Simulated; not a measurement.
# How fast states decay through BaSrZnF6, part 2 of 2

A new crystal, BaSrZnF6: structure, gap and complex bands. It is built by putting Sr for part of the Ba in the Ba2ZnF6 structure of space group I4/mmm, with the volume rescaled by atomic radii. The parent structure comes from the Materials Project.

LDA DFT, plane waves, PAW files (the session's first sound run).

So far. Step 2 (Relaxing the new crystal): The largest force component on a free atom ends at 0.011 eV/Å.

The structure was built from a prototype and need not be the compound's stable phase.

## (3) The bulk crystal and its band edges

The energy window and the wavevectors of the next steps follow from the band edges, so these are searched first, off the mesh as well.

input.yaml

```yaml
crystal:
  lattice:
    - [-1.9896526859, 1.9896526859, 7.6453164937]
    - [1.9896526859, -1.9896526859, 7.6453164937]
    - [1.9896526859, 1.9896526859, -7.6453164937]
  atoms:
    - { symbol: Ba, position: [0.8511107388, 0.8511107388, 0.0] }
    - { symbol: Sr, position: [0.1590001643, 0.1590001643, 0.0] }
    - { symbol: Zn, position: [0.5014271641, 0.5014271641, 0.0] }
    - { symbol: F, position: [0.6258239376, 0.6258239376, 0.0] }
    - { symbol: F, position: [0.3739252942, 0.3739252942, 0.0] }
    - { symbol: F, position: [0.4987375887, -0.0012624113, 0.5] }
    - { symbol: F, position: [0.2456187619, 0.7456187619, 0.5] }
    - { symbol: F, position: [0.7456187619, 0.2456187619, 0.5] }
    - { symbol: F, position: [-0.0012624113, 0.4987375887, 0.5] }
kpoints:
  mp_grid: { grid: [8, 8, 8] }
  band_path: { path: [VBM, CBM], npoints: 30 }
scf:
  occupations: { method: fixed }
hamiltonian:
  xc: lda
output:
  eigenvalues: true
  write_potential: true
  write_density: true
  volumetric_format: npy
```

The run is started by

```bash
$ dft run input.yaml --threads 2 --pin off --max-ram 4096MiB --backend cpu --events-out ev --progress --plain --runs-dir out
```

Numbers of over 12 decimals in the logs are rounded to 6 here.

What it wrote:

```text
[...]
Crystal: 9 atoms, lattice volume = 121.063 Å³
Basis set: ecut = 420 eV, 2357 PW (Γ), FFT grids on a1−a2, a2, a1+a3
Bands: 46, of which v1, the nominal top of the filled ones, is band 37 counted from 1 (36 counted from 0)
Symmetry: 8 space group operations
[...]
k-points: 59 of 512 (time reversal used)
[...]
SCF iter   1: F=—  HF=-17246.570951 eV  |F-HF|=—  |Δ(HF+E_count)|=         —  Δρ=2.06e-2  dr2=3.60e-1  ethr=1.77e-3  ⟨swp⟩=6.1  Hψ=11054  notcnv=0  defer=378
[...]
SCF iter   8: F=-17246.469162 eV  HF=-17246.469162 eV  |F-HF|=2.08e-8  |Δ(HF+E_count)|=   1.59e-7  Δρ=6.05e-6  dr2=5.53e-8  ethr=1.35e-10  ⟨swp⟩=13.3  Hψ=15551  notcnv=0
SCF 1 converged in 8 iterations: F = -17246.469162 eV  dr2 = 5.53e-8
[...]
NSCF: frozen V_eff on 30 k-points
[...]
SCF converged after 8 iterations
Free energy (F): -17246.469162 eV
[...]
Internal energy: -17246.469162 eV  (E = F + TS)
E sigma→0 (E₀):  -17246.469162 eV
Fermi energy:    6.069897 eV
[...]
--- Band table (eV; the first three rows and the last of 59) ---
  k-point 0: bands = [... 33 lower, 4.4009, 4.7495, 4.8086, 4.8086, 10.8069, 12.5929, 12.8312, 13.8975, ... 5 higher]
  k-point 1: bands = [... 33 lower, 4.4364, 4.6393, 4.8009, 5.0952, 11.3070, 13.0127, 13.1880, 13.9143, ... 5 higher]
  k-point 2: bands = [... 33 lower, 4.6661, 4.6800, 4.9823, 5.6159, 12.3497, 13.8049, 13.8961, 13.9707, ... 5 higher]
  k-point 58: bands = [... 33 lower, 4.1298, 4.7973, 4.8803, 4.8803, 11.3565, 12.3131, 12.7474, 13.5601, ... 5 higher]
```

Wall time 38 s (2 threads of Intel Xeon Platinum 8488C (Sapphire Rapids), shared host); peak memory 0.57 GiB; 74 s of CPU time.

Numbers from this step:

```yaml
fermi_energy: 6.070 eV
gap_on_the_k_mesh: 4.737 eV
gap_on_path: 4.737 eV, by band count; negative where bands overlap
direct_gap_on_path: 5.998 eV
edge_places_on_path: 0, 1.121 1/A along the path
```

Electronic bands along the path, in eV, zero at the Fermi level (highest filled level under fixed occupations); v1 is the highest filled band, c1 the lowest empty one:

| point | v4 | v3 | v2 | v1 | c1 | c2 | c3 | c4 |
| --- | --- | --- | --- | --- | --- | --- | --- | --- |
| VBM | -1.46 | -1.45 | -0.02 | 0.00 | 7.28 | 7.29 | 7.65 | 7.96 |
| halfway | -1.40 | -1.39 | -1.09 | -0.45 | 6.28 | 7.71 | 7.85 | 7.90 |
| CBM | -1.67 | -1.32 | -1.26 | -1.26 | 4.74 | 6.52 | 6.76 | 7.83 |

The searched edges give 4.74 eV, as on the mesh.

## (4) Decaying states in the gap

This step: LDA DFT, plane waves, PAW files; complex bands by layer matching along the plane's normal.

The same crystal is laid in a cell whose first two vectors span the (001) plane (indices of the standard conventional cell, whose axes can be ordered otherwise than in the bulk input). At fixed energy and wavevector in the plane the solver finds all kz, real and complex. A few wavevectors are listed, (0, 0), (-0.5, -0.5) and (0.5, 0) in units of the plane's reciprocal vectors; the slowest state needn't be among them.

input.yaml

```yaml
crystal:
  lattice:
    - [3.979305372, 0.0, 0.0]
    - [0.0, 3.979305372, 0.0]
    - [1.989652686, 1.989652686, 7.645316494]
  atoms:
    - { symbol: Ba, position: [0.1488892612, 0.1488892612, 0.7022214776] }
    - { symbol: Sr, position: [0.8409998357, 0.8409998357, 0.3180003286] }
    - { symbol: Zn, position: [0.4985728359, 0.4985728359, 0.0028543282] }
    - { symbol: F, position: [0.3741760624, 0.3741760624, 0.2516478752] }
    - { symbol: F, position: [0.6260747058, 0.6260747058, 0.7478505884] }
    - { symbol: F, position: [0.0012624113, 0.5012624113, 0.9974751774] }
    - { symbol: F, position: [0.2543812381, 0.7543812381, 0.4912375238] }
    - { symbol: F, position: [0.7543812381, 0.2543812381, 0.4912375238] }
    - { symbol: F, position: [0.5012624113, 0.0012624113, 0.9974751774] }
kpoints:
  mp_grid: { grid: [6, 6, 6] }
scf:
  occupations: { method: fixed }
hamiltonian:
  xc: lda
output:
  eigenvalues: true
  transmission:
    leads: [[0, 0]]
    kpoints: [[0.0, 0.0], [-0.5, -0.5], [0.5, 0.0]]
    e_range: [-1.0, 5.74]
    de: 0.13
```

What it wrote:

```text
[...]
Crystal: 9 atoms, lattice volume = 121.063 Å³
Basis set: ecut = 420 eV, 2357 PW (Γ)
Bands: 46, of which v1, the nominal top of the filled ones, is band 37 counted from 1 (36 counted from 0)
Symmetry: 8 space group operations
[...]
k-points: 30 of 216 (time reversal used)
[...]
SCF iter   1: F=—  HF=-17246.571288 eV  |F-HF|=—  |Δ(HF+E_count)|=         —  Δρ=2.06e-2  dr2=3.57e-1  ethr=1.77e-3  ⟨swp⟩=6.0  Hψ=5626  notcnv=0  defer=190
[...]
SCF iter   8: F=-17246.469411 eV  HF=-17246.469411 eV  |F-HF|=2.18e-8  |Δ(HF+E_count)|=   1.77e-7  Δρ=6.06e-6  dr2=5.62e-8  ethr=1.35e-10  ⟨swp⟩=13.0  Hψ=7812  notcnv=0
SCF 1 converged in 8 iterations: F = -17246.469411 eV  dr2 = 5.62e-8
[...]
transmission: 12 of 36 steps passed
transmission: 24 of 36 steps passed
transmission: 36 of 36 steps passed
SCF converged after 8 iterations
Free energy (F): -17246.469411 eV
[...]
Internal energy: -17246.469411 eV  (E = F + TS)
E sigma→0 (E₀):  -17246.469411 eV
Fermi energy:    6.069869 eV
[...]
--- Band table (eV; the first three rows and the last of 30) ---
  k-point 0: bands = [... 33 lower, 4.4009, 4.7495, 4.8086, 4.8086, 10.8069, 12.5929, 12.8312, 13.8975, ... 5 higher]
  k-point 1: bands = [... 33 lower, 4.3129, 4.7726, 4.8299, 4.8299, 10.9256, 12.5126, 12.8213, 13.8031, ... 5 higher]
  k-point 2: bands = [... 33 lower, 4.2043, 4.7932, 4.8653, 4.8653, 11.1958, 12.3744, 12.7827, 13.6404, ... 5 higher]
  k-point 29: bands = [... 33 lower, 4.5973, 4.6172, 6.0508, 6.0699, 13.3523, 13.4015, 13.6433, 14.0275, ... 5 higher]
--- Transmission ---
  basis      : 137 plane waves across, 12 finite elements along
  points     : 3, as listed
  energies   : 52 from -1.000000 to 5.630000 eV about the Fermi level, 0.130000 eV apart; the leads are filled to 2.368503 eV, and channels, transmission and decay are at 2.380000 eV
  crystal 0  : Ba1F6Zn1Sr1, at the sites [0, 0], period 7.6453 Å: whole cells are its period
    offset         : up to 0.0000 Å between an atom of the period and one for which it stands
    channels       : 0.000000e0 a spin
    conductance    : none, the energies end too early or step too widely for 300 K: set another output.transmission.e_range or a lower de, or, where they end at an eighth of basis.ecutwfc, a higher one
    slowest decay  : 0.4446 /Å at (0.0000, 0.0000)
```

Run time: 29 s. Hardware: 2 threads; peak memory 0.58 GiB.

This step gave:

```yaml
free_energy: -17246.4694 eV
level_to_which_the_leads_are_filled: 2.369 eV from the Fermi level
decay_constant_at_the_filling_level_zone_centre: 0.4446 Å⁻¹
decay_constant_at_the_filling_level_slowest_listed_point: 0.4446 Å⁻¹
```

K parallel (0, 0); values up to 1.5 1/Å, a degenerate pair printed once or twice; energies at which all values exceed this have no row. The Im kz of the slowest decaying states by energy, zero at the highest filled level on the SCF mesh:

| energy (eV) | decay 1 (Å⁻¹) | decay 2 (Å⁻¹) | decay 3 (Å⁻¹) | decay 4 (Å⁻¹) |
| --- | --- | --- | --- | --- |
| -1.00 | 0.405 | 0.419 | 0.619 | 0.638 |
| -0.61 | 0.440 | 0.576 | 0.650 | 0.661 |
| -0.35 | 0.444 | 0.665 | 0.672 | 0.718 |
| 0.04 | 0.460 | 0.681 | 0.783 | 0.819 |
| 0.30 | 0.468 | 0.687 | 0.817 | 0.880 |
| 0.69 | 0.475 | 0.693 | 0.860 | 0.927 |
| 0.95 | 0.477 | 0.694 | 0.884 | 0.984 |
| 1.34 | 0.476 | 0.693 | 0.914 | 0.935 |
| 1.60 | 0.471 | 0.690 | 0.870 | 0.931 |
| 1.99 | 0.461 | 0.681 | 0.817 | 0.940 |
| 2.38 | 0.445 | 0.670 | 0.781 | 0.910 |
| 2.64 | 0.431 | 0.660 | 0.760 | 0.892 |
| 3.03 | 0.404 | 0.642 | 0.732 | 0.865 |
| 3.29 | 0.382 | 0.628 | 0.714 | 0.846 |
| 3.68 | 0.340 | 0.603 | 0.686 | 0.818 |
| 3.94 | 0.305 | 0.584 | 0.667 | 0.798 |
| 4.33 | 0.229 | 0.550 | 0.637 | 0.766 |
| 4.59 | 0.144 | 0.524 | 0.616 | 0.743 |
| 4.98 | 0.476 | 0.582 | 0.705 | 0.867 |
| 5.24 | 0.437 | 0.556 | 0.676 | 0.858 |
| 5.63 | 0.158 | 0.361 | 0.513 | 0.628 |

K parallel (-0.5, -0.5); values up to 1.5 1/Å, a degenerate pair printed once or twice; energies at which all values exceed this have no row. Im kz of the slowest decaying states against energy, zero at the highest filled level on the SCF mesh:

| energy (eV) | decay 1 (Å⁻¹) | decay 2 (Å⁻¹) | decay 3 (Å⁻¹) | decay 4 (Å⁻¹) |
| --- | --- | --- | --- | --- |
| -1.00 | 0.416 | 0.431 | 0.933 | 1.38 |
| -0.74 | 0.459 | 0.490 | 0.984 | - |
| -0.48 | 0.473 | 0.542 | 1.02 | 1.41 |
| -0.22 | 0.457 | 0.582 | 1.06 | 1.35 |
| 0.04 | 0.414 | 0.614 | 1.08 | 1.23 |
| 0.30 | 0.557 | 0.639 | 1.10 | 1.36 |
| 0.56 | 0.628 | 0.660 | 1.12 | 1.40 |
| 0.82 | 0.676 | 0.684 | 1.14 | 1.37 |
| 1.08 | 0.688 | 0.733 | 1.15 | 1.33 |
| 1.34 | 0.697 | 0.778 | 1.16 | 1.29 |
| 1.60 | 0.704 | 0.821 | 1.17 | 1.24 |
| 1.86 | 0.708 | 0.863 | 1.18 | 1.20 |
| 2.12 | 0.709 | 0.904 | 1.15 | 1.19 |
| 2.51 | 0.707 | 0.956 | 1.09 | 1.20 |
| 2.77 | 0.703 | 0.978 | 1.06 | 1.20 |
| 3.03 | 0.697 | 0.987 | 1.03 | 1.20 |
| 3.29 | 0.689 | 0.989 | 1.02 | 1.21 |
| 3.55 | 0.679 | 0.987 | 1.01 | 1.21 |
| 3.81 | 0.667 | 0.984 | 0.991 | 1.21 |
| 4.07 | 0.652 | 0.975 | 0.982 | 1.21 |
| 4.33 | 0.636 | 0.956 | 0.981 | 1.21 |
| 4.59 | 0.617 | 0.935 | 0.981 | 1.21 |
| 4.85 | 0.595 | 0.912 | 0.981 | 1.20 |
| 5.11 | 0.571 | 0.887 | 0.981 | 1.19 |
| 5.37 | 0.543 | 0.861 | 0.981 | 1.17 |
| 5.63 | 0.512 | 0.834 | 0.982 | 1.16 |

K parallel (0.5, 0); values up to 1.5 1/Å, a degenerate pair printed once or twice; energies at which all values exceed this have no row. Table of Im kz of the slowest decaying states by energy, zero at the highest filled level on the SCF mesh:

| energy (eV) | decay 1 (Å⁻¹) | decay 2 (Å⁻¹) | decay 3 (Å⁻¹) | decay 4 (Å⁻¹) |
| --- | --- | --- | --- | --- |
| -1.00 | 0.566 | 0.566 | 1.01 | - |
| -0.61 | 0.643 | 0.664 | 1.01 | - |
| -0.35 | 0.671 | 0.713 | 1.01 | - |
| 0.04 | 0.543 | 0.770 | 0.808 | 1.01 |
| 0.30 | 0.644 | 0.801 | 0.872 | 1.01 |
| 0.69 | 0.695 | 0.840 | 0.948 | 1.01 |
| 0.95 | 0.714 | 0.862 | 0.982 | 1.02 |
| 1.34 | 0.735 | 0.889 | 0.991 | 1.07 |
| 1.60 | 0.744 | 0.905 | 0.989 | 1.10 |
| 1.99 | 0.756 | 0.925 | 0.985 | 1.15 |
| 2.38 | 0.765 | 0.941 | 0.980 | 1.19 |
| 2.64 | 0.771 | 0.951 | 0.976 | 1.21 |
| 3.03 | 0.781 | 0.962 | 0.971 | 1.21 |
| 3.29 | 0.792 | 0.968 | 0.969 | 1.17 |
| 3.68 | 0.828 | 0.967 | 0.977 | 1.09 |
| 3.94 | 0.920 | 0.972 | 0.981 | 1.28 |
| 4.33 | 0.788 | 0.939 | 0.986 | 1.13 |
| 4.59 | 0.733 | 0.939 | 0.989 | 1.24 |
| 4.98 | 0.670 | 0.937 | 0.991 | 1.06 |
| 5.24 | 0.631 | 0.944 | 0.993 | 1.00 |
| 5.63 | 0.574 | 0.934 | 0.994 | 1.28 |

At +2.38 eV, the grid energy nearest the filling level (the middle of the gap on the SCF mesh), the slowest state at the listed wavevectors decays with κ = 0.445 Å⁻¹, its amplitude falling by e over 2.2 Å. Through 1 nm of this crystal that state's transmission falls by exp(−2 × 0.445 Å⁻¹ × 10 Å) = 1.4e-4.

## (5) Decay over the two-dimensional zone

The listed points could miss the slowest state, so one energy near mid-gap is solved on a mesh of 8×8.

input.yaml, as its differences from that of step 4:

```diff
@@ -23,6 +23,2 @@
   eigenvalues: true
-  transmission:
-    leads: [[0, 0]]
-    kpoints: [[0.0, 0.0], [-0.5, -0.5], [0.5, 0.0]]
-    e_range: [-1.0, 5.74]
-    de: 0.13
+  transmission: { leads: [[0, 0]], kmesh: [8, 8], e_range: [2.37, 2.38], de: 0.05 }
```

What it wrote:

```text
[...]
Crystal: 9 atoms, lattice volume = 121.063 Å³
Basis set: ecut = 420 eV, 2357 PW (Γ)
Bands: 46, of which v1, the nominal top of the filled ones, is band 37 counted from 1 (36 counted from 0)
Symmetry: 8 space group operations
[...]
k-points: 30 of 216 (time reversal used)
[...]
SCF iter   1: F=—  HF=-17246.571288 eV  |F-HF|=—  |Δ(HF+E_count)|=         —  Δρ=2.06e-2  dr2=3.57e-1  ethr=1.77e-3  ⟨swp⟩=6.0  Hψ=5626  notcnv=0  defer=190
[...]
SCF iter   8: F=-17246.469411 eV  HF=-17246.469411 eV  |F-HF|=2.18e-8  |Δ(HF+E_count)|=   1.77e-7  Δρ=6.06e-6  dr2=5.62e-8  ethr=1.35e-10  ⟨swp⟩=13.0  Hψ=7812  notcnv=0
SCF 1 converged in 8 iterations: F = -17246.469411 eV  dr2 = 5.62e-8
[...]
transmission: 36 of 180 steps passed
transmission: 72 of 180 steps passed
[...]
transmission: 180 of 180 steps passed
SCF converged after 8 iterations
Free energy (F): -17246.469411 eV
[...]
Internal energy: -17246.469411 eV  (E = F + TS)
E sigma→0 (E₀):  -17246.469411 eV
Fermi energy:    6.069869 eV
[...]
--- Band table (eV; the first three rows and the last of 30) ---
  k-point 0: bands = [... 33 lower, 4.4009, 4.7495, 4.8086, 4.8086, 10.8069, 12.5929, 12.8312, 13.8975, ... 5 higher]
  k-point 1: bands = [... 33 lower, 4.3129, 4.7726, 4.8299, 4.8299, 10.9256, 12.5126, 12.8213, 13.8031, ... 5 higher]
  k-point 2: bands = [... 33 lower, 4.2043, 4.7932, 4.8653, 4.8653, 11.1958, 12.3744, 12.7827, 13.6404, ... 5 higher]
  k-point 29: bands = [... 33 lower, 4.5973, 4.6172, 6.0508, 6.0699, 13.3523, 13.4015, 13.6433, 14.0275, ... 5 higher]
--- Transmission ---
  basis      : 137 plane waves across, 12 finite elements along
  points     : 15, standing for a mesh of 8 x 8
  energies   : 1 from 2.370000 to 2.370000 eV about the Fermi level; the leads are filled to 2.368503 eV, and channels, transmission and decay are at 2.370000 eV
[...]
channels       : 0.000000e0 a spin
    conductance    : none, crystal 0 has no channel at the energies, or these end too early or step too widely for 300 K: set another output.transmission.e_range or a lower de, or, where they end at an eighth of basis.ecutwfc, a higher one
    slowest decay  : 0.4451 /Å at (0.0000, 0.0000)
```

It took 12 s on 2 threads; peak memory 0.63 GiB.

This step gave:

```yaml
least_decay_constant_on_the_mesh: 0.4451 Å⁻¹
```

Slowest decay constant (1/Å; 0 where a channel is open) over k1 and k2. At 2.3700 eV from the Fermi level.

Ten even steps from '_' (0.445) to '@' (0.851):
```
%%%%%%@@##@@%%%%
%%%%##@@**@@##%%
@@@@@@--..--@@@@
####**..__..**##
@@@@@@--..--@@@@
%%%%##@@**@@##%%
%%%%%%@@##@@%%%%
**%%%%@@##@@%%%%
```
Columns: k1 (b1) from -0.5 to 0.375; rows upwards: k2 (b2) from -0.5 to 0.375.

The least value on the mesh is 0.445 Å⁻¹ at +2.37 eV. At that energy the listed points give about 0.445 Å⁻¹ by interpolation, so the mesh holds no clearly slower state.

## (6) A repeat with changed settings

This step: LDA DFT, plane waves, PAW files; complex bands by layer matching along the plane's normal; changed: output.transmission.e_range = [-0.1, 0.1], output.transmission.de = 0.035, output.transmission.temperature = 400.0.

This run repeats an earlier one, its twin (the complex run, plane (001)), with three settings changed (output.transmission.e_range, output.transmission.de, output.transmission.temperature; files written aside). It is meant to test what the energy window and step decide and how the leads' temperature enters. Where the input is shown as a difference, that is against the step before, not the twin.

input.yaml, as its differences from that of step 5:

```diff
@@ -23,2 +23,7 @@
   eigenvalues: true
-  transmission: { leads: [[0, 0]], kmesh: [8, 8], e_range: [2.37, 2.38], de: 0.05 }
+  transmission:
+    leads: [[0, 0]]
+    kpoints: [[0.0, 0.0], [-0.5, -0.5], [0.5, 0.0]]
+    e_range: [-0.1, 0.1]
+    de: 0.035
+    temperature: 400.0
```

What it wrote:

```text
[...]
Crystal: 9 atoms, lattice volume = 121.063 Å³
Basis set: ecut = 420 eV, 2357 PW (Γ)
Bands: 46, of which v1, the nominal top of the filled ones, is band 37 counted from 1 (36 counted from 0)
Symmetry: 8 space group operations
[...]
k-points: 30 of 216 (time reversal used)
[...]
SCF iter   1: F=—  HF=-17246.571288 eV  |F-HF|=—  |Δ(HF+E_count)|=         —  Δρ=2.06e-2  dr2=3.57e-1  ethr=1.77e-3  ⟨swp⟩=6.0  Hψ=5626  notcnv=0  defer=190
[...]
SCF iter   8: F=-17246.469411 eV  HF=-17246.469411 eV  |F-HF|=2.18e-8  |Δ(HF+E_count)|=   1.77e-7  Δρ=6.06e-6  dr2=5.62e-8  ethr=1.35e-10  ⟨swp⟩=13.0  Hψ=7812  notcnv=0
SCF 1 converged in 8 iterations: F = -17246.469411 eV  dr2 = 5.62e-8
[...]
transmission: 12 of 36 steps passed
transmission: 24 of 36 steps passed
transmission: 36 of 36 steps passed
SCF converged after 8 iterations
Free energy (F): -17246.469411 eV
[...]
Internal energy: -17246.469411 eV  (E = F + TS)
E sigma→0 (E₀):  -17246.469411 eV
Fermi energy:    6.069869 eV
[...]
--- Band table (eV; the first three rows and the last of 30) ---
  k-point 0: bands = [... 33 lower, 4.4009, 4.7495, 4.8086, 4.8086, 10.8069, 12.5929, 12.8312, 13.8975, ... 5 higher]
  k-point 1: bands = [... 33 lower, 4.3129, 4.7726, 4.8299, 4.8299, 10.9256, 12.5126, 12.8213, 13.8031, ... 5 higher]
  k-point 2: bands = [... 33 lower, 4.2043, 4.7932, 4.8653, 4.8653, 11.1958, 12.3744, 12.7827, 13.6404, ... 5 higher]
  k-point 29: bands = [... 33 lower, 4.5973, 4.6172, 6.0508, 6.0699, 13.3523, 13.4015, 13.6433, 14.0275, ... 5 higher]
--- Transmission ---
  basis      : 137 plane waves across, 12 finite elements along
  points     : 3, as listed
[...]
channels       : 0.000000e0 a spin
[...]
slowest decay  : 0.4483 /Å at (-0.5000, -0.5000)
```

It took 11 s on 2 threads; peak memory 0.49 GiB; 19 s of CPU time.

K parallel (0, 0); values up to 1.5 1/Å, a degenerate pair printed once or twice; energies at which all values exceed this have no row. The Im kz of the slowest decaying states by energy, zero at the highest filled level on the SCF mesh:

| energy (eV) | decay 1 (Å⁻¹) | decay 2 (Å⁻¹) | decay 3 (Å⁻¹) | decay 4 (Å⁻¹) |
| --- | --- | --- | --- | --- |
| -0.1000 | 0.454 | 0.676 | 0.755 | 0.762 |
| -0.0650 | 0.456 | 0.677 | 0.767 | 0.769 |
| -0.0300 | 0.457 | 0.678 | 0.772 | 0.783 |
| 0.0050 | 0.458 | 0.679 | 0.778 | 0.799 |
| 0.0400 | 0.460 | 0.681 | 0.783 | 0.819 |
| 0.0750 | 0.461 | 0.682 | 0.788 | 0.857 |

K parallel (-0.5, -0.5); values up to 1.5 1/Å, a degenerate pair printed once or twice; energies at which all values exceed this have no row. The Im kz of the slowest decaying states by energy, zero at the highest filled level on the SCF mesh:

| energy (eV) | decay 1 (Å⁻¹) | decay 2 (Å⁻¹) | decay 3 (Å⁻¹) | decay 4 (Å⁻¹) |
| --- | --- | --- | --- | --- |
| -0.1000 | 0.413 | 0.598 | 1.07 | 1.29 |
| -0.0650 | 0.381 | 0.602 | 1.07 | 1.26 |
| -0.0300 | 0.287 | 0.606 | 1.08 | 1.21 |
| 0.0050 | 0.352 | 0.610 | 1.08 | 1.11 |
| 0.0400 | 0.414 | 0.614 | 1.08 | 1.23 |
| 0.0750 | 0.448 | 0.618 | 1.09 | 1.27 |

K parallel (0.5, 0); values up to 1.5 1/Å, a degenerate pair printed once or twice; energies at which all values exceed this have no row. The Im kz of the slowest decaying states by energy, zero at the highest filled level on the SCF mesh:

| energy (eV) | decay 1 (Å⁻¹) | decay 2 (Å⁻¹) | decay 3 (Å⁻¹) | decay 4 (Å⁻¹) |
| --- | --- | --- | --- | --- |
| -0.1000 | 0.551 | 0.751 | 0.766 | 1.01 |
| -0.0650 | 0.506 | 0.756 | 0.778 | 1.01 |
| -0.0300 | 0.310 | 0.761 | 0.788 | 1.01 |
| 0.0050 | 0.497 | 0.765 | 0.798 | 1.01 |
| 0.0400 | 0.543 | 0.770 | 0.808 | 1.01 |
| 0.0750 | 0.570 | 0.775 | 0.818 | 1.01 |

## (7) What came out

- band gap: 4.74 eV
- least decay constant at mid-gap, normal to (001): 0.445 Å⁻¹
- least decay constant on a mesh, normal to (001): 0.445 Å⁻¹

With LDA, the slowest decay at the wavevectors tried is κ = 0.445 Å⁻¹, normal to (001). Through such a film the transmission near mid-gap falls as exp(−2κd), a factor of ten every 2.6 Å. A free electron under a barrier of half the gap would need a mass of 0.32 mₑ to decay at this rate. The compound is made up by substitution; its stability against other phases and against distortions of the cell's symmetry was not tested. A semilocal functional narrows gaps, so real decay constants are likely larger.

[Logs are printed without paths, hosts, clocks, repeated set-up lines and the standing remarks that a program may print on its own settings, such as how far it seeks lower states.]

[Hosts, paths, dates, database ids (printed as entryN), source tags and the programs' standing remarks are cut or masked in the printed files.]

[New means built here by substitution; the compound itself may be known and measured.]
